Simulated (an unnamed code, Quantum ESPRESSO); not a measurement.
# honeycomb BP, 1 layer in a field-effect set-up, part 3 of 8

How rigid are the bands of honeycomb BP, 1 layer under field-effect doping?

Quantum ESPRESSO 7.5; plane-wave DFT, LDA, GBRV ultrasoft pseudopotentials; geometry by the unnamed code with PAW datasets.

So far. Step 3 (Ground state: neutral sheet, no gate): The run needed 16 iterations to bring the estimated error under 1e-07 Ry.

### 6. Band structure: neutral sheet, no gate

A bands run reads the converged density and follows the path given under K_POINTS.

Contents of g0.bands.in:

```
&control
  prefix = 'g0.bands'
  outdir = './out'
  pseudo_dir = './pseudo'
  calculation = 'bands'
  tefield = .true.
  dipfield = .true.
/
&system
  ibrav = 0
  nat = 2
  ntyp = 2
  ecutwfc = 40
  ecutrho = 200
  occupations = 'smearing'
  smearing = 'fd'
  degauss = 0.004
  edir = 3
  emaxpos = 0.251636
  eopreg = 0.01
  eamp = 0.0
  nbnd = 10
/
&electrons
  conv_thr = 1e-07
  mixing_beta = 0.4
  electron_maxstep = 120
  mixing_mode = 'local-TF'
/
ATOMIC_SPECIES
  P   30.9738  p_lda_v1.5.uspp.F.UPF
  B   10.8100  b_lda_v1.4.uspp.F.UPF
CELL_PARAMETERS angstrom
  3.21398462625137 0.00000000000000 0.00000000000000
  -1.60699231312569 2.78339233370633 -0.00000000000000
  0.00000000000000 0.00000000000000 22.00000000000000
ATOMIC_POSITIONS crystal
  P   0.666666666667 0.333333333333 0.499999988384
  B   0.333333333333 0.666666666667 0.500000011616
K_POINTS crystal_b
4
  0.0000000000 0.0000000000 0.0000000000 14
  0.5000000000 0.0000000000 0.0000000000 14
  0.3333333333 0.3333333333 0.0000000000 14
  0.0000000000 0.0000000000 0.0000000000 1
```

Run with:

```
$ cp -r out/g0.save out/g0.bands.save
$ cp out/g0.xml out/g0.bands.xml
$ OMP_NUM_THREADS=1 mpirun -n 2 pw.x -nk 2 -in g0.bands.in > g0.bands.out
```

The log of the run:

```text
[banner, memory and clock lines left out]
Program PWSCF v.7.5 starts

          URL

     Presently no symmetry can be used with electric field

     Atomic positions and unit cell read from directory:
     ./out/g0.bands.save/

     G-vector sticks info

     bravais-lattice index     =            0
     lattice parameter (alat)  =       6.0736  a.u.
     unit-cell volume          =    1328.1206 (a.u.)^3
     number of atoms/cell      =            2
     number of atomic types    =            2
     number of electrons       =         8.00
     number of Kohn-Sham states=           10
     kinetic-energy cutoff     =      40.0000  Ry
     charge density cutoff     =     200.0000  Ry
     Exchange-correlation=  SLA  PZ   NOGX NOGC
                           (   1   1   0   0   0   0   0)

     celldm(1)=   6.073551  celldm(2)=   0.000000  celldm(3)=   0.000000
     celldm(4)=   0.000000  celldm(5)=   0.000000  celldm(6)=   0.000000

     crystal axes: (cart. coord. in units of alat)
               a(1) = (   1.000000   0.000000   0.000000 )
               a(2) = (  -0.500000   0.866025  -0.000000 )
               a(3) = (   0.000000   0.000000   6.845086 )

     reciprocal axes: (cart. coord. in units 2 pi/alat)
               b(1) = (  1.000000  0.577350 -0.000000 )
               b(2) = (  0.000000  1.154701  0.000000 )
               b(3) = ( -0.000000  0.000000  0.146090 )

     PseudoPot. # 1 for P  read from file:
     ./pseudo/p_lda_v1.5.uspp.F.UPF
     Pseudo is Ultrasoft + core correction, Zval =  5.0
     Generated by new atomic code, or converted to UPF format
     Using radial grid of  903 points,  6 beta functions with:
                l(1) =   0
                l(2) =   0
                l(3) =   1
                l(4) =   1
                l(5) =   2
                l(6) =   2
     Q(r) pseudized with  8 coefficients,  rinner =    1.300   1.300   1.300
                                                       1.300   1.300

     PseudoPot. # 2 for B  read from file:
     ./pseudo/b_lda_v1.4.uspp.F.UPF
     Pseudo is Ultrasoft + core correction, Zval =  3.0
     Generated by new atomic code, or converted to UPF format
     Using radial grid of  781 points,  4 beta functions with:
                l(1) =   0
                l(2) =   0
                l(3) =   1
                l(4) =   1
     Q(r) pseudized with  8 coefficients,  rinner =    1.100   1.100   1.100

     atomic species   valence    mass     pseudopotential
     P                 5.00    30.97380     P ( 1.00)
     B                 3.00    10.81000     B ( 1.00)

     No symmetry found

   Cartesian axes

     site n.     atom                  positions (alat units)
         1        P      tau(   1) = (   0.5000000   0.2886751   3.4225427  )
         2        B      tau(   2) = (  -0.0000000   0.5773503   3.4225429  )

     number of k points=    43  Fermi-Dirac smearing, width (Ry)=  0.0040
                       cart. coord. in units 2pi/alat
        k(    1) = (   0.0000000   0.0000000   0.0000000), wk =   0.0465116
        k(    2) = (   0.0357143   0.0206197   0.0000000), wk =   0.0465116
        k(    3) = (   0.0714286   0.0412393   0.0000000), wk =   0.0465116
        k(    4) = (   0.1071429   0.0618590   0.0000000), wk =   0.0465116
        k(    5) = (   0.1428571   0.0824786   0.0000000), wk =   0.0465116
        k(    6) = (   0.1785714   0.1030983   0.0000000), wk =   0.0465116
        k(    7) = (   0.2142857   0.1237179   0.0000000), wk =   0.0465116
        k(    8) = (   0.2500000   0.1443376   0.0000000), wk =   0.0465116
        k(    9) = (   0.2857143   0.1649572   0.0000000), wk =   0.0465116
        k(   10) = (   0.3214286   0.1855769   0.0000000), wk =   0.0465116
        k(   11) = (   0.3571429   0.2061965   0.0000000), wk =   0.0465116
        k(   12) = (   0.3928571   0.2268162   0.0000000), wk =   0.0465116
        k(   13) = (   0.4285714   0.2474358   0.0000000), wk =   0.0465116
        k(   14) = (   0.4642857   0.2680555   0.0000000), wk =   0.0465116
        k(   15) = (   0.5000000   0.2886751   0.0000000), wk =   0.0465116
        k(   16) = (   0.4880952   0.3092948   0.0000000), wk =   0.0465116
        k(   17) = (   0.4761905   0.3299144   0.0000000), wk =   0.0465116
        k(   18) = (   0.4642857   0.3505341   0.0000000), wk =   0.0465116
        k(   19) = (   0.4523810   0.3711537   0.0000000), wk =   0.0465116
        k(   20) = (   0.4404762   0.3917734   0.0000000), wk =   0.0465116
        k(   21) = (   0.4285714   0.4123930   0.0000000), wk =   0.0465116
        k(   22) = (   0.4166667   0.4330127   0.0000000), wk =   0.0465116
        k(   23) = (   0.4047619   0.4536324   0.0000000), wk =   0.0465116
        k(   24) = (   0.3928571   0.4742520   0.0000000), wk =   0.0465116
        k(   25) = (   0.3809524   0.4948717   0.0000000), wk =   0.0465116
        k(   26) = (   0.3690476   0.5154913   0.0000000), wk =   0.0465116
        k(   27) = (   0.3571429   0.5361110   0.0000000), wk =   0.0465116
        k(   28) = (   0.3452381   0.5567306   0.0000000), wk =   0.0465116
        k(   29) = (   0.3333333   0.5773503   0.0000000), wk =   0.0465116
        k(   30) = (   0.3095238   0.5361110   0.0000000), wk =   0.0465116
        k(   31) = (   0.2857143   0.4948717   0.0000000), wk =   0.0465116
        k(   32) = (   0.2619048   0.4536324   0.0000000), wk =   0.0465116
        k(   33) = (   0.2380952   0.4123930   0.0000000), wk =   0.0465116
        k(   34) = (   0.2142857   0.3711537   0.0000000), wk =   0.0465116
        k(   35) = (   0.1904762   0.3299144   0.0000000), wk =   0.0465116
        k(   36) = (   0.1666667   0.2886751   0.0000000), wk =   0.0465116
        k(   37) = (   0.1428571   0.2474358   0.0000000), wk =   0.0465116
        k(   38) = (   0.1190476   0.2061965   0.0000000), wk =   0.0465116
        k(   39) = (   0.0952381   0.1649572   0.0000000), wk =   0.0465116
        k(   40) = (   0.0714286   0.1237179   0.0000000), wk =   0.0465116
        k(   41) = (   0.0476190   0.0824786   0.0000000), wk =   0.0465116
        k(   42) = (   0.0238095   0.0412393   0.0000000), wk =   0.0465116
        k(   43) = (   0.0000000   0.0000000   0.0000000), wk =   0.0465116

     Dense  grid:    63613 G-vectors     FFT dimensions: (  27,  27, 192)

     Smooth grid:    45395 G-vectors     FFT dimensions: (  25,  25, 180)

     The potential is recalculated from file :
     ./out/g0.bands.save/charge-density

     negative rho (up, down):  1.994E-04 0.000E+00

     Adding external electric field

     Computed dipole along edir(3) :
        Dipole               -0.0003 Ry au,         -0.0006 Debye
        Dipole field         -0.0000 Ry au,

        Potential amp.        0.0002 Ry
        Total length         41.1582 bohr

     Starting wfcs are    8 randomized atomic wfcs +    2 random wfcs

     Band Structure Calculation
     Davidson diagonalization with overlap

     ethr =  1.25E-09,  avg # of iterations = 87.1

     End of band structure calculation

          k = 0.0000 0.0000 0.0000 (  5603 PWs)   bands (ev):

   -17.2731  -7.8250  -5.3258  -5.3258   0.1102   0.9402   0.9402   1.3651
     1.5232   1.9694

          k = 0.0357 0.0206 0.0000 (  5633 PWs)   bands (ev):

   -17.2538  -7.8039  -5.4288  -5.3656   0.1323   0.8982   1.0210   1.3893
     1.5500   2.0696

          k = 0.0714 0.0412 0.0000 (  5641 PWs)   bands (ev):

   -17.1960  -7.7406  -5.7204  -5.4784   0.1967   0.7913   1.2566   1.4619
     1.6270   2.3347

          k = 0.1071 0.0619 0.0000 (  5625 PWs)   bands (ev):

   -17.1001  -7.6355  -6.1597  -5.6475   0.2925   0.6558   1.5826   1.6299
     1.7522   2.5608

          k = 0.1429 0.0825 0.0000 (  5633 PWs)   bands (ev):

   -16.9665  -7.4890  -6.7008  -5.8527   0.3321   0.5966   1.7509   1.9259
     2.1195   2.7272

          k = 0.1786 0.1031 0.0000 (  5643 PWs)   bands (ev):

   -16.7959  -7.3051  -7.3018  -6.0751   0.1944   0.7486   1.9640   2.1485
     2.7053   2.7683

          k = 0.2143 0.1237 0.0000 (  5655 PWs)   bands (ev):

   -16.5897  -7.9432  -7.0750  -6.2996   0.0097   0.9925   2.0599   2.2825
     2.4203   3.2224

          k = 0.2500 0.1443 0.0000 (  5669 PWs)   bands (ev):

   -16.3496  -8.5936  -6.8103  -6.5150  -0.1750   1.2901   1.4056   2.5594
     2.7413   3.5340

          k = 0.2857 0.1650 0.0000 (  5665 PWs)   bands (ev):

   -16.0782  -9.2394  -6.7130  -6.5102  -0.3471   0.7177   1.6346   2.9164
     3.1114   3.8938

          k = 0.3214 0.1856 0.0000 (  5676 PWs)   bands (ev):

   -15.7802  -9.8666  -6.8877  -6.1788  -0.4999   0.0426   2.0230   3.3211
     3.5306   4.2996

          k = 0.3571 0.2062 0.0000 (  5696 PWs)   bands (ev):

   -15.4630 -10.4607  -7.0351  -5.8233  -0.6292  -0.6034   2.4519   3.7703
     3.9985   4.7489

          k = 0.3929 0.2268 0.0000 (  5684 PWs)   bands (ev):

   -15.1403 -11.0030  -7.1523  -5.4568  -1.2009  -0.7322   2.9154   4.2599
     4.5142   5.2368

          k = 0.4286 0.2474 0.0000 (  5690 PWs)   bands (ev):

   -14.8381 -11.4642  -7.2372  -5.1065  -1.7190  -0.8069   3.4006   4.7814
     5.0723   5.6707

          k = 0.4643 0.2681 0.0000 (  5680 PWs)   bands (ev):

   -14.6056 -11.7930  -7.2887  -4.8283  -2.0989  -0.8522   3.8664   5.3096
     5.3229   5.7259

          k = 0.5000 0.2887 0.0000 (  5700 PWs)   bands (ev):

   -14.5142 -11.9166  -7.3059  -4.7155  -2.2457  -0.8674   4.1218   5.1023
     5.6642   6.1232

          k = 0.4881 0.3093 0.0000 (  5690 PWs)   bands (ev):

   -14.5089 -11.9119  -7.3440  -4.7085  -2.2461  -0.8167   4.1264   5.1090
     5.6023   6.1309

          k = 0.4762 0.3299 0.0000 (  5692 PWs)   bands (ev):

   -14.4934 -11.8979  -7.4543  -4.6875  -2.2474  -0.6685   4.1401   5.1292
     5.4164   6.1544

          k = 0.4643 0.3505 0.0000 (  5688 PWs)   bands (ev):

   -14.4676 -11.8748  -7.6267  -4.6525  -2.2504  -0.4330   4.1624   5.1292
     5.1625   6.1943

          k = 0.4524 0.3712 0.0000 (  5666 PWs)   bands (ev):

   -14.4320 -11.8429  -7.8474  -4.6038  -2.2566  -0.1241   4.1923   4.7865
     5.2084   6.2506

          k = 0.4405 0.3918 0.0000 (  5680 PWs)   bands (ev):

   -14.3873 -11.8030  -8.1022  -4.5413  -2.2679   0.2439   4.2288   4.4264
     5.2663   6.3234

          k = 0.4286 0.4124 0.0000 (  5690 PWs)   bands (ev):

   -14.3341 -11.7560  -8.3779  -4.4656  -2.2865   0.6574   4.0723   4.2700
     5.3349   6.4125

          k = 0.4167 0.4330 0.0000 (  5704 PWs)   bands (ev):

   -14.2738 -11.7034  -8.6624  -4.3769  -2.3154   1.1040   3.7390   4.3138
     5.4124   6.5180

          k = 0.4048 0.4536 0.0000 (  5716 PWs)   bands (ev):

   -14.2077 -11.6471  -8.9449  -4.2760  -2.3574   1.5716   3.4363   4.3575
     5.4959   6.6396

          k = 0.3929 0.4743 0.0000 (  5700 PWs)   bands (ev):

   -14.1382 -11.5903  -9.2147  -4.1641  -2.4151   2.0465   3.1718   4.3988
     5.5809   6.7775

          k = 0.3810 0.4949 0.0000 (  5702 PWs)   bands (ev):

   -14.0682 -11.5371  -9.4602  -4.0432  -2.4897   2.5109   2.9513   4.4369
     5.6608   6.9316

          k = 0.3690 0.5155 0.0000 (  5710 PWs)   bands (ev):

   -14.0020 -11.4932  -9.6688  -3.9174  -2.5798   2.7788   2.9375   4.4750
     5.7273   6.9698

          k = 0.3571 0.5361 0.0000 (  5722 PWs)   bands (ev):

   -13.9452 -11.4639  -9.8270  -3.7949  -2.6782   2.6566   3.2830   4.5225
     5.7757   6.9290

          k = 0.3452 0.5567 0.0000 (  5728 PWs)   bands (ev):

   -13.9049 -11.4516  -9.9237  -3.6942  -2.7660   2.5846   3.4963   4.5812
     5.8126   6.9273

          k = 0.3333 0.5774 0.0000 (  5730 PWs)   bands (ev):

   -13.8896 -11.4504  -9.9551  -3.6509  -2.8057   2.5612   3.5612   4.6140
     5.8365   6.9578

          k = 0.3095 0.5361 0.0000 (  5726 PWs)   bands (ev):

   -13.9638 -11.4206  -9.8499  -3.8366  -2.6272   2.6467   3.3911   4.4545
     5.5806   6.9376

          k = 0.2857 0.4949 0.0000 (  5714 PWs)   bands (ev):

   -14.1909 -11.2663  -9.5932  -4.2409  -2.2234   2.8777   3.0350   4.0876
     5.0009   6.1707

          k = 0.2619 0.4536 0.0000 (  5708 PWs)   bands (ev):

   -14.5287 -10.9678  -9.2474  -4.7103  -1.7193   2.6146   3.2093   3.6338
     4.4186   5.4570

          k = 0.2381 0.4124 0.0000 (  5698 PWs)   bands (ev):

   -14.9179 -10.5561  -8.8444  -5.1894  -1.1496   2.1862   3.1362   3.5616
     3.9119   4.8302

          k = 0.2143 0.3712 0.0000 (  5676 PWs)   bands (ev):

   -15.3161 -10.0619  -8.4027  -5.6528  -0.5263   1.7809   2.6289   3.4802
     3.6721   4.2055

          k = 0.1905 0.3299 0.0000 (  5664 PWs)   bands (ev):

   -15.6987  -9.5062  -7.9365  -6.0861   0.1424   1.4175   2.1439   3.1034
     3.3440   3.6462

          k = 0.1667 0.2887 0.0000 (  5656 PWs)   bands (ev):

   -16.0518  -8.9044  -7.4595  -6.4802   0.8486   1.1085   1.7025   2.7653
     2.9156   3.1524

          k = 0.1429 0.2474 0.0000 (  5654 PWs)   bands (ev):

   -16.3670  -8.2700  -6.9876  -6.8293   0.8611   1.3186   1.5813   2.4550
     2.5162   2.7243

          k = 0.1190 0.2062 0.0000 (  5648 PWs)   bands (ev):

   -16.6392  -7.6185  -7.1294  -6.5390   0.6730   1.0085   2.1590   2.1633
     2.3360   2.3613

          k = 0.0952 0.1650 0.0000 (  5642 PWs)   bands (ev):

   -16.8652  -7.3778  -6.9708  -6.1341   0.5166   0.8079   1.8791   1.8795
     2.0626   2.8489

          k = 0.0714 0.1237 0.0000 (  5654 PWs)   bands (ev):

   -17.0427  -7.5726  -6.3588  -5.7943   0.3595   0.7498   1.5903   1.6550
     1.8288   2.6329

          k = 0.0476 0.0825 0.0000 (  5649 PWs)   bands (ev):

   -17.1704  -7.7126  -5.8319  -5.5382   0.2255   0.7976   1.2943   1.4941
     1.6611   2.4498

          k = 0.0238 0.0412 0.0000 (  5635 PWs)   bands (ev):

   -17.2474  -7.7968  -5.4616  -5.3794   0.1396   0.8893   1.0430   1.3974
     1.5587   2.1021

          k = 0.0000 0.0000 0.0000 (  5603 PWs)   bands (ev):

   -17.2731  -7.8250  -5.3258  -5.3258   0.1102   0.9402   0.9402   1.3651
     1.5232   1.9694

     XML data file, pseudopotentials, collected wavefunctions

```

This step gave:

```
valence top, on the run's zero       : -3.651 eV
conduction bottom, on the run's zero : -2.806 eV
gap by band count                    : 0.8452 eV
```

Band numbers count within the set of bands kept for display. The electronic bands at the labelled points (eV, zero at the highest filled level of the SCF mesh; v1 is the highest filled band, c1 the lowest empty one):

```
  point     v3     v2     v1    c1    c2    c3    c4
      Γ  -4.18  -1.68  -1.68  3.76  4.59  4.59  5.01
halfway  -4.94  -3.16  -2.87  3.47  4.94  5.06  6.21
      M  -8.27  -3.66  -1.07  1.40  2.78  7.77  8.75
halfway  -8.05  -5.01  -0.73  1.33  4.75  7.39  7.96
      K  -7.80  -6.31   0.00  0.84  6.21  7.21  8.26
halfway  -5.25  -3.81  -2.83  4.50  4.76  5.35  6.42
      Γ  -4.18  -1.68  -1.68  3.76  4.59  4.59  5.01
```

The electronic bands as a text plot (rows in eV, shown from -8.0 to 5.6 only):

```
    5.3 |++++++++  ++               +            +++++++ ++++++++
    4.8 |++++    +++               +                +++++    ++++
    4.2 |  ++++++   +             +                     ++++++
    3.6 |++++   ++++ ++         ++                 +         ++++
    3.1 |           +++++++++ ++                 ++
    2.5 |               ++   +                 ++
    1.9 |                 +                   +
    1.4 |                  +++++++++++      ++
    0.8 |                             ++++++
    0.2 |                               **
   -0.3 |                            ***  ****
   -0.9 |                  **********         *
   -1.5 |**               *                    **             ***
   -2.0 | ******       ***                       **        *****
   -2.6 |    *  *******                            ***  *****
   -3.2 |     ** *******                              ** **
   -3.7 |    ****       ********                    **  *****
   -4.3 |****    **             **                 *         ****
   -4.9 |          *              **             **   **
   -5.4 |           *               **        ***   **
   -6.0 |            **               *** ****     *
   -6.6 |              *                 *       **
   -7.1 |               **                    ***
   -7.7 |                 *         **********
         Γ                   M           K                      Γ
```

Along this path the valence top lies at K and the conduction bottom at K.

(Continued in part 4 of 8.)

[Logs are printed without paths, hosts, clocks, repeated set-up lines and the standing remarks that a program may print on its own settings, such as how far it seeks lower states.]

[Hosts, paths, dates, database ids (printed as entryN), source tags and the programs' standing remarks are cut or masked in the printed files.]

[Maps of the electrostatic potential energy from the unnamed code leave out the sawtooth potential of an applied field or a dipole correction, so their vacuum need not be flat; planar profiles and work functions include it.]
